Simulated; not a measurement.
# Simulated STM of Pd(111)-(√3×√3)R30°-La surface alloy

What would an STM show on Pd(111)-(√3×√3)R30°-La surface alloy at several biases?

Program: an electronic-structure code. Level of theory: plane-wave DFT, PBE-D3(BJ), built-in PAW, in the first sound run; inputs show where later runs differ. Results are calculated unless marked as measured.

## (1) The starting structure

The cell holds 12 atoms: 11 Pd and 1 La. Its edges and angles: a = 4.764 Å, b = 4.764 Å, c = 25.126 Å, α = 90.0°, β = 90.0°, γ = 60.0°. Vacuum lies along c.

## (2) Relaxation

The structure is relaxed first, because levels and dipoles at a surface follow the positions of the outer atoms.

input.yaml reads:

```yaml
crystal:
  lattice:
    - [4.7642575497, 0.0, 0.0]
    - [2.3821287749, 4.1259680682, 0.0]
    - [0.0, 0.0, 25.1256776414]
  atoms:
    - { symbol: Pd, position: [0.0, 0.0, 0.3382993335] }
    - { symbol: Pd, position: [0.33333333, 0.33333333, 0.3382993335] }
    - { symbol: Pd, position: [0.66666667, 0.66666667, 0.3382993335] }
    - { symbol: Pd, position: [0.0, 0.66666667, 0.4276856808] }
    - { symbol: Pd, position: [0.33333333, 0.0, 0.4276856808] }
    - { symbol: Pd, position: [0.66666667, 0.33333333, 0.4276856808] }
    - { symbol: Pd, position: [0.0, 0.33333333, 0.5170720281] }
    - { symbol: Pd, position: [0.33333333, 0.66666667, 0.5170720281] }
    - { symbol: Pd, position: [0.66666667, 0.0, 0.5170720281] }
    - { symbol: Pd, position: [0.0, 0.0, 0.6064583753] }
    - { symbol: Pd, position: [0.33333333, 0.33333333, 0.6064583753] }
    - { symbol: La, position: [0.66666667, 0.66666667, 0.6617006665] }
kpoints:
  mp_grid: { grid: [7, 7, 1] }
hamiltonian:
  xc: pbe
  dispersion: d3bj
scf:
  occupations: { method: fermi_dirac, width: 0.1 }
  convergence: { dr2_threshold: 1.0e-08 }
efield:
  axis: 3
  dipole_correction: true
  ramp_position: 0.97
  ramp_width: 0.06
relax:
  f_tol: 0.015
  max_steps: 90
  constraints: [{ sites: [0, 1, 2, 3, 4, 5] }]
output:
  write_potential: true
  write_density: true
  volumetric_format: npy
```

On the command line:

```console
dft run input.yaml --threads 4 --pin off --max-ram 6144MiB --backend cpu --events-out ev --progress --plain --runs-dir out
```

Numbers of over 12 decimals in the logs are rounded to 6 here.

Output:

```text
Engine: dft, aarch64-unknown-linux-gnu
Pseudopotentials: kind: paw
Pseudopotential: Pd, paw, valence charge 18, recommended cutoff 420 eV (normal), Pd.paw
Pseudopotential: La, paw, valence charge 11, recommended cutoff 420 eV (normal), La.paw
Functional definition: PBE
  parameter kappa = 0.804
  parameter beta = 0.066725
  exchange = pbe_x(kappa = kappa, mu = beta*pi^2/3)
  correlation = pbe_c(beta = beta)
Crystal: 12 atoms, lattice volume = 493.900 Å³
Basis set: ecut = 420 eV, 9497 PW (Γ), exchange–correlation on 64×64×360 points (8 copies of the dense FFT grid, shifted against one another)
Bands: 126, of which v1, the nominal top of the filled ones, is band 105 counted from 1 (104 counted from 0)
Symmetry: 6 space group operations
Space group: P31m (ITA 157), of the structure as read, at distance tolerance 7.9e-5 Å
k-points: 8 of 49 (time reversal used)
Non-local potential: Pd, projectors of the file, l = 0: 2, l = 1: 2, l = 2: 2, l = 3: 1
Non-local potential: La, projectors of the file, l = 0: 3, l = 1: 2, l = 2: 2, l = 3: 3
PAW form: soft (Blöchl's): semilocal exchange-correlation on the pseudo side does not see the compensation charge
PAW one-centre angular grid: Pd, 590 points (default); XC on 64 Gauss nodes
PAW one-centre angular grid: La, 590 points (default); XC on 64 Gauss nodes
Initial density: superposition of atomic densities (neutral atoms: chi_scale 0, normalization atom), corrected by the library's trained network
Initial wavefunctions: pseudopotential atomic-orbital guess
Functional: x = pbe(κ = 0.804, μ = 0.219515), c = pbe(β = 0.066725)
SCF iter   1: F=—  HF=-82957.207494 eV  |F-HF|=—  |Δ(HF+E_count)|=         —  Δρ=1.01e-2  dr2=1.05e1  ethr=1.77e-3  p=0.357 e·Å  D=1.31e-1 V/Å  ΔV_dip=-3.28 eV  dr2_dipole=4.94e0  V_vac-E_F(+/−)=1.74/5.02 eV  ⟨swp⟩=8.1  Hψ=4066  notcnv=0
efield: sawtooth ramp at fractional position 0.9700 (set: `efield.ramp_position`, or a place that a band, a saddle search or an elastic batch's reference lends), width 0.0600; the density the first Hamiltonian is built on has a dipole p = 0.357 e·Å; the dipole correction subtracts the counter field D = 1.31e-1 V/Å, which shifts the + side's vacuum level by -3.28 eV against the − side's; the planar-averaged density in the ramp window peaks in size at 2.2e-5 e/Å³
preconditioner: auto → LDOS  [metal: Δε(μ)=0.065 eV  Ē_g=4.872 eV  σ=0.100 eV  W_gap=0.16  n_scr=108 (ndim 8)  ℏωp=18.2 eV  f_vac=0.557  D(μ)=19.79/eV (n_scr^D=152)  β→1.0]
SCF iter   2: F=—  HF=-82957.085132 eV  |F-HF|=—  |Δ(HF+E_count)|=   1.22e-1  Δρ=6.99e-3  dr2=3.15e-1  ethr=1.77e-3  p=0.347 e·Å  D=1.27e-1 V/Å  ΔV_dip=-3.20 eV  dr2_dipole=1.91e-3  V_vac-E_F(+/−)=2.04/5.24 eV  ⟨swp⟩=2.2  Hψ=1279  notcnv=0  defer=5
SCF iter   3: F=—  HF=-82957.049156 eV  |F-HF|=—  |Δ(HF+E_count)|=   3.60e-2  Δρ=2.71e-3  dr2=2.34e-1  ethr=1.51e-4  p=0.338 e·Å  D=1.24e-1 V/Å  ΔV_dip=-3.11 eV  dr2_dipole=4.27e-2  V_vac-E_F(+/−)=2.07/5.18 eV  ⟨swp⟩=2.2  Hψ=1579  notcnv=0  defer=5
SCF iter   4: F=—  HF=-82957.043647 eV  |F-HF|=—  |Δ(HF+E_count)|=   5.51e-3  Δρ=1.38e-3  dr2=3.40e-2  ethr=1.12e-4  p=0.339 e·Å  D=1.24e-1 V/Å  ΔV_dip=-3.13 eV  dr2_dipole=4.74e-4  V_vac-E_F(+/−)=2.08/5.20 eV  ⟨swp⟩=2.0  Hψ=1114  notcnv=0  defer=5
SCF iter   5: F=—  HF=-82957.043470 eV  |F-HF|=—  |Δ(HF+E_count)|=   1.77e-4  Δρ=7.75e-4  dr2=7.96e-3  ethr=1.63e-5  p=0.340 e·Å  D=1.25e-1 V/Å  ΔV_dip=-3.13 eV  dr2_dipole=1.68e-4  V_vac-E_F(+/−)=2.09/5.22 eV  ⟨swp⟩=1.5  Hψ=1182  notcnv=0  defer=5
SCF iter   6: F=—  HF=-82957.043382 eV  |F-HF|=—  |Δ(HF+E_count)|=   8.75e-5  Δρ=1.45e-4  dr2=6.06e-4  ethr=3.81e-6  p=0.339 e·Å  D=1.24e-1 V/Å  ΔV_dip=-3.12 eV  dr2_dipole=1.99e-4  V_vac-E_F(+/−)=2.10/5.22 eV  ⟨swp⟩=2.0  Hψ=1322  notcnv=0  defer=5
SCF iter   7: F=—  HF=-82957.043450 eV  |F-HF|=—  |Δ(HF+E_count)|=   6.79e-5  Δρ=4.84e-5  dr2=8.21e-5  ethr=2.90e-7  p=0.339 e·Å  D=1.24e-1 V/Å  ΔV_dip=-3.12 eV  dr2_dipole=2.18e-5  V_vac-E_F(+/−)=2.10/5.22 eV  ⟨swp⟩=2.1  Hψ=1309  notcnv=0  defer=5
SCF iter   8: F=—  HF=-82957.043547 eV  |F-HF|=—  |Δ(HF+E_count)|=   9.67e-5  Δρ=2.16e-5  dr2=4.57e-6  ethr=3.93e-8  p=0.338 e·Å  D=1.24e-1 V/Å  ΔV_dip=-3.11 eV  dr2_dipole=2.04e-7  V_vac-E_F(+/−)=2.10/5.22 eV  ⟨swp⟩=2.0  Hψ=1349  notcnv=0  defer=5
SCF iter   9: F=—  HF=-82957.043922 eV  |F-HF|=—  |Δ(HF+E_count)|=   3.75e-4  Δρ=8.71e-6  dr2=3.19e-6  ethr=2.19e-9  p=0.338 e·Å  D=1.24e-1 V/Å  ΔV_dip=-3.11 eV  dr2_dipole=1.37e-6  V_vac-E_F(+/−)=2.11/5.22 eV  ⟨swp⟩=2.4  Hψ=1665  notcnv=0  defer=5
SCF iter  10: F=—  HF=-82957.043922 eV  |F-HF|=—  |Δ(HF+E_count)|=   2.32e-7  Δρ=7.05e-6  dr2=7.89e-7  ethr=1.53e-9  p=0.338 e·Å  D=1.24e-1 V/Å  ΔV_dip=-3.11 eV  dr2_dipole=3.41e-7  V_vac-E_F(+/−)=2.11/5.22 eV  ⟨swp⟩=2.1  Hψ=1513  notcnv=0  defer=5
SCF iter  11: F=—  HF=-82957.043922 eV  |F-HF|=—  |Δ(HF+E_count)|=   5.37e-8  Δρ=3.38e-6  dr2=1.51e-7  ethr=3.77e-10  p=0.338 e·Å  D=1.24e-1 V/Å  ΔV_dip=-3.11 eV  dr2_dipole=5.27e-8  V_vac-E_F(+/−)=2.11/5.22 eV  ⟨swp⟩=2.2  Hψ=1496  notcnv=0  defer=5
SCF iter  12: F=—  HF=-82957.043922 eV  |F-HF|=—  |Δ(HF+E_count)|=   7.03e-8  Δρ=1.66e-6  dr2=3.25e-8  ethr=7.22e-11  p=0.338 e·Å  D=1.24e-1 V/Å  ΔV_dip=-3.11 eV  dr2_dipole=5.97e-9  V_vac-E_F(+/−)=2.11/5.22 eV  ⟨swp⟩=2.0  Hψ=1486  notcnv=0  defer=5
SCF iter  13: F=-82957.043922 eV  HF=-82957.043922 eV  |F-HF|=1.59e-9  |Δ(HF+E_count)|=   2.63e-8  Δρ=7.22e-7  dr2=7.05e-9  ethr=4.78e-12  p=0.338 e·Å  D=1.24e-1 V/Å  ΔV_dip=-3.11 eV  dr2_dipole=2.07e-9  V_vac-E_F(+/−)=2.11/5.22 eV  ⟨swp⟩=9.1  Hψ=6654  notcnv=0
SCF 1 converged in 13 iterations: F = -82957.043922 eV  dr2 = 7.05e-9
  greatest PAW one-centre occupation: 0.999 electrons in one spin orbital (limit 2), on the Pd atom at site 1 (counted from 0), in its partial waves of l = 0
relax step   1: F+E_penalty+E_count = -82957.04392195 eV  Δ(F+E_penalty+E_count) = +0.000e0 eV  max|allowed force component| = 1.688e0 eV/Å  Δτ_max = 0.0000 Å  (13 SCF iters, accepted)
Initial density: handed on by an earlier stage of this run
Initial wavefunctions: those handed on with the density
iter 1 solved again at ethr=8.71e-5 eV; its pass at ethr=3.10e-3 eV (dr2=1.82e-1 eV) is discarded
SCF iter   1: F=—  HF=-82957.393388 eV  |F-HF|=—  |Δ(HF+E_count)|=         —  Δρ=4.35e-3  dr2=2.20e-1  ethr=8.71e-5  p=0.338 e·Å  D=1.24e-1 V/Å  ΔV_dip=-3.11 eV  dr2_dipole=1.81e-2  V_vac-E_F(+/−)=2.13/5.24 eV  ⟨swp⟩=1.9  Hψ=3707  notcnv=0  defer=7
[...]
SCF iter  11: F=-82957.536401 eV  HF=-82957.536401 eV  |F-HF|=3.20e-9  |Δ(HF+E_count)|=   1.45e-8  Δρ=4.69e-7  dr2=2.30e-9  ethr=4.78e-12  p=0.339 e·Å  D=1.24e-1 V/Å  ΔV_dip=-3.12 eV  dr2_dipole=2.08e-14  V_vac-E_F(+/−)=2.12/5.24 eV  ⟨swp⟩=8.1  Hψ=5957  notcnv=0
SCF 3 converged in 11 iterations: F = -82957.536401 eV  dr2 = 2.30e-9
relax step   3: F+E_penalty+E_count = -82957.53640147 eV  Δ(F+E_penalty+E_count) = -1.655e-1 eV  max|allowed force component| = 5.708e-1 eV/Å  Δτ_max = 0.1949 Å  (11 SCF iters, accepted)
[...]
relax step   4: F+E_penalty+E_count = -82957.60537986 eV  Δ(F+E_penalty+E_count) = -6.898e-2 eV  max|allowed force component| = 1.449e-1 eV/Å  Δτ_max = 0.1961 Å  (11 SCF iters, accepted)
[...]
relax step   5: F+E_penalty+E_count = -82957.61070982 eV  Δ(F+E_penalty+E_count) = -5.330e-3 eV  max|allowed force component| = 1.664e-2 eV/Å  Δτ_max = 0.0770 Å  (11 SCF iters, accepted)
SCF iter   1: F=—  HF=-82957.610439 eV  |F-HF|=—  |Δ(HF+E_count)|=         —  Δρ=2.50e-4  dr2=6.91e-4  ethr=3.10e-6  p=0.302 e·Å  D=1.11e-1 V/Å  ΔV_dip=-2.78 eV  dr2_dipole=8.74e-5  V_vac-E_F(+/−)=2.46/5.24 eV  ⟨swp⟩=2.6  Hψ=1911  notcnv=0  defer=16
efield: sawtooth ramp at fractional position 0.9700 (set: `efield.ramp_position`, or a place that a band, a saddle search or an elastic batch's reference lends), width 0.0600; the density the first Hamiltonian is built on has a dipole p = 0.302 e·Å; the dipole correction subtracts the counter field D = 1.11e-1 V/Å, which shifts the + side's vacuum level by -2.78 eV against the − side's; the planar-averaged density in the ramp window peaks in size at 3.3e-6 e/Å³
preconditioner: auto → LDOS  [metal: Δε(μ)=0.031 eV  Ē_g=5.638 eV  σ=0.100 eV  W_gap=0.08  n_scr=108 (ndim 8)  ℏωp=18.2 eV  f_vac=0.576  D(μ)=17.55/eV (n_scr^D=122)  β→1.0]
SCF iter   2: F=—  HF=-82957.610420 eV  |F-HF|=—  |Δ(HF+E_count)|=   1.89e-5  Δρ=1.44e-4  dr2=3.21e-4  ethr=3.30e-7  p=0.303 e·Å  D=1.11e-1 V/Å  ΔV_dip=-2.79 eV  dr2_dipole=8.56e-6  V_vac-E_F(+/−)=2.45/5.24 eV  ⟨swp⟩=2.0  Hψ=1644  notcnv=0  defer=16
SCF iter   3: F=—  HF=-82957.610392 eV  |F-HF|=—  |Δ(HF+E_count)|=   2.84e-5  Δρ=7.77e-5  dr2=8.33e-5  ethr=1.54e-7  p=0.303 e·Å  D=1.11e-1 V/Å  ΔV_dip=-2.79 eV  dr2_dipole=5.02e-6  V_vac-E_F(+/−)=2.45/5.24 eV  ⟨swp⟩=2.0  Hψ=1505  notcnv=0  defer=16
SCF iter   4: F=—  HF=-82957.610404 eV  |F-HF|=—  |Δ(HF+E_count)|=   1.26e-5  Δρ=1.71e-5  dr2=5.45e-6  ethr=3.99e-8  p=0.303 e·Å  D=1.11e-1 V/Å  ΔV_dip=-2.79 eV  dr2_dipole=7.19e-7  V_vac-E_F(+/−)=2.45/5.24 eV  ⟨swp⟩=2.0  Hψ=1481  notcnv=0  defer=16
SCF iter   5: F=—  HF=-82957.610787 eV  |F-HF|=—  |Δ(HF+E_count)|=   3.83e-4  Δρ=7.18e-6  dr2=8.48e-7  ethr=2.61e-9  p=0.303 e·Å  D=1.11e-1 V/Å  ΔV_dip=-2.79 eV  dr2_dipole=9.11e-8  V_vac-E_F(+/−)=2.45/5.24 eV  ⟨swp⟩=2.0  Hψ=1474  notcnv=0  defer=16
SCF iter   6: F=—  HF=-82957.610788 eV  |F-HF|=—  |Δ(HF+E_count)|=   2.60e-7  Δρ=2.57e-6  dr2=1.25e-7  ethr=4.06e-10  p=0.303 e·Å  D=1.11e-1 V/Å  ΔV_dip=-2.79 eV  dr2_dipole=6.54e-9  V_vac-E_F(+/−)=2.45/5.24 eV  ⟨swp⟩=2.0  Hψ=1346  notcnv=0  defer=16
SCF iter   7: F=—  HF=-82957.610788 eV  |F-HF|=—  |Δ(HF+E_count)|=   6.19e-8  Δρ=1.25e-6  dr2=1.63e-8  ethr=5.99e-11  p=0.303 e·Å  D=1.11e-1 V/Å  ΔV_dip=-2.79 eV  dr2_dipole=2.67e-11  V_vac-E_F(+/−)=2.45/5.24 eV  ⟨swp⟩=2.0  Hψ=1470  notcnv=0  defer=16
SCF iter   8: F=-82957.610788 eV  HF=-82957.610788 eV  |F-HF|=1.02e-9  |Δ(HF+E_count)|=   2.60e-8  Δρ=6.09e-7  dr2=6.41e-9  ethr=4.78e-12  p=0.303 e·Å  D=1.11e-1 V/Å  ΔV_dip=-2.79 eV  dr2_dipole=4.53e-15  V_vac-E_F(+/−)=2.45/5.24 eV  ⟨swp⟩=9.0  Hψ=6670  notcnv=0
SCF 6 converged in 8 iterations: F = -82957.610788 eV  dr2 = 6.41e-9
relax step   6: F+E_penalty+E_count = -82957.61078768 eV  Δ(F+E_penalty+E_count) = -7.786e-5 eV  max|allowed force component| = 4.880e-3 eV/Å  Δτ_max = 0.0086 Å  (8 SCF iters, accepted)
NSCF: frozen V_eff on 8 k-points
the band table was solved once a step of the walk had ended and its energy, with any forces and stress, was formed, with the checks that follow a solve (4545 applications of the Hamiltonian). They found nothing against the state; the energy, forces and stress were not computed again (output.eigenvalues in the input reference)
SCF converged after 8 iterations
Free energy (F): -82957.610788 eV
Harris-Foulkes:  -82957.610788 eV  (|F-HF|=1.02e-9)
Internal energy: -82957.047170 eV  (E = F + TS)
E sigma→0 (E₀):  -82957.328979 eV
Entropy (-TS):   -0.563618 eV (-46.968 meV/atom)
Fermi energy:    5.085745 eV
Dipole field:    D = 0.111187 V/Å  (p = 0.303480 e·Å, saw-weighted, corrected)
Work function:   Φ+ = 2.4470 eV   Φ− = 5.2406 eV
Levels:          The Fermi level and band energies are counted from a zero that moves with the ramp; work functions are not
--- Per-component energies (eV) ---
  E_band       = -4519.996550
  E_kinetic    = 5854.038550
  E_local      = -372824.526913  (includes V_loc(G=0)·N_el)
  E_nonlocal   = 2486.907493
  E_hartree    = 183058.092870
  E_xc         = -1995.412546
  E_vxc        = -2476.007838  (∫ρ·V_xc dr)
  E_paw        = -46673.282136  (= ΣΔE_a)
  E_vpaw       = -3694.280289  (= ΣTr[D̂ρ^β])
  E_aug_tail   = 0.002472  (compensation charges beyond the density's cutoff)
  E_efield     = 0.016871  (sawtooth field / dipole correction)
  E_vefield    = 17.708320  (∫n·V_field dr)
  E_ewald      = 147143.173965
  E_disp       = -6.057795  (pairwise vdW)
  E_smearing   = -0.563618  (= −TS)
  E_closure    = 0.000000  (closes the sum)
  Σ components = -82957.610788   (vs F -82957.610788, Δ=0.00e0)
--- Forces (eV/Å), atoms counted from 1 ---
  atom   1  Pd    -0.00000000     0.00000000    -0.23446250
  atom   2  Pd    -0.00000000    -0.00000000    -0.23446250
  atom   3  Pd    -0.00000000     0.00000000    -0.15514706
  atom   4  Pd     0.02616459    -0.00000000     0.20950877
  atom   5  Pd    -0.01308229     0.02265920     0.20950877
  atom   6  Pd    -0.01308229    -0.02265920     0.20950877
  atom   7  Pd    -0.00143315     0.00248228     0.00219174
  atom   8  Pd     0.00286629    -0.00000000     0.00219174
  atom   9  Pd    -0.00143315    -0.00248228     0.00219174
  atom  10  Pd     0.00000000    -0.00000000    -0.00487989
  atom  11  Pd     0.00000000     0.00000000    -0.00487989
  atom  12  La     0.00000000    -0.00000000    -0.00121690
  max |Σ_I F_I| component: 5.28e-5 eV/Å
--- Band table (eV; the first three rows and the last of 8) ---
  k-point 0: bands = [... 101 lower, 4.6899, 4.7244, 4.8272, 4.8272, 4.9204, 4.9204, 6.1347, 6.1692, ... 17 higher]
  k-point 1: bands = [... 101 lower, 4.7021, 4.7404, 4.8859, 4.9492, 5.0485, 5.2799, 6.1470, 6.2811, ... 17 higher]
  k-point 2: bands = [... 101 lower, 4.8316, 4.8506, 4.9654, 5.0580, 5.1755, 5.7297, 6.1458, 6.6148, ... 17 higher]
  k-point 7: bands = [... 101 lower, 4.7092, 4.9007, 4.9312, 4.9844, 5.1162, 5.1501, 5.4509, 5.5792, ... 17 higher]
--- Relaxed structure (6 steps of the walk, 6 accepted, 0 SCFs on fresh bases) ---
  F+E_penalty+E_count = -82957.61078768 eV   max|allowed force component| = 4.880e-3 eV/Å
  atoms:
    - { symbol: Pd, position: [0.0, 0.0, 0.338299] }
    - { symbol: Pd, position: [0.333333, 0.333333, 0.338299] }
    - { symbol: Pd, position: [0.666667, 0.666667, 0.338299] }
    - { symbol: Pd, position: [1.6666666935449825e-9, 0.666667, 0.427686] }
    - { symbol: Pd, position: [0.333333, 1.6666666750412651e-9, 0.427686] }
    - { symbol: Pd, position: [0.666667, 0.333333, 0.427686] }
    - { symbol: Pd, position: [-0.00338925, 0.336723, 0.518156] }
    - { symbol: Pd, position: [0.336723, 0.666667, 0.518156] }
    - { symbol: Pd, position: [0.666667, -0.00338925, 0.518156] }
    - { symbol: Pd, position: [0, 0, 0.606575] }
    - { symbol: Pd, position: [0.333333, 0.333333, 0.606575] }
    - { symbol: La, position: [0.666667, 0.666667, 0.635723] }
```

Elapsed: 1.7 min, on 4 threads of Arm Neoverse V1, shared host; peak memory 1.6 GiB.

The steps of the relaxation:

| step | energy less that of the first step (eV) | largest force component (eV/Å) |
| --- | --- | --- |
| 1 | 0.0000 | 1.6883 |
| 2 | -0.3270 | 1.0712 |
| 3 | -0.4925 | 0.5708 |
| 4 | -0.5615 | 0.1449 |
| 5 | -0.5668 | 0.0166 |
| 6 | -0.5669 | 0.0049 |

The run keeps the 6 symmetry operations that it works with, so distortions that break them were not tested.

The atoms that moved most (Å):

| atom | dx | dy | dz | length |
| --- | --- | --- | --- | --- |
| La12 | 0.000 | 0.000 | -0.653 | 0.653 |
| Pd9 | -0.008 | -0.014 | 0.027 | 0.032 |
| Pd8 | 0.016 | 0.000 | 0.027 | 0.032 |
| Pd7 | -0.008 | 0.014 | 0.027 | 0.032 |

Numbers from this step:

* energy at zero smearing: -82957.3290 eV
* work function, upper face: 2.447 eV
* work function, lower face: 5.241 eV
* dipole along the normal: 0.3035 e·Å
* step between the vacuum levels: -2.794 eV

The relaxation took 6 steps and lowered the energy by 0.57 eV; the largest force on the free atoms ends at 0.0049 eV/Å.

The work function of the upper face is 2.45 eV.

[end of part 1 of 3]

[Logs are printed without paths, hosts, clocks, repeated set-up lines and the standing remarks that a program may print on its own settings, such as how far it seeks lower states.]

[Hosts, paths, dates, database ids (printed as entryN), source tags and the programs' standing remarks are cut or masked in the printed files.]
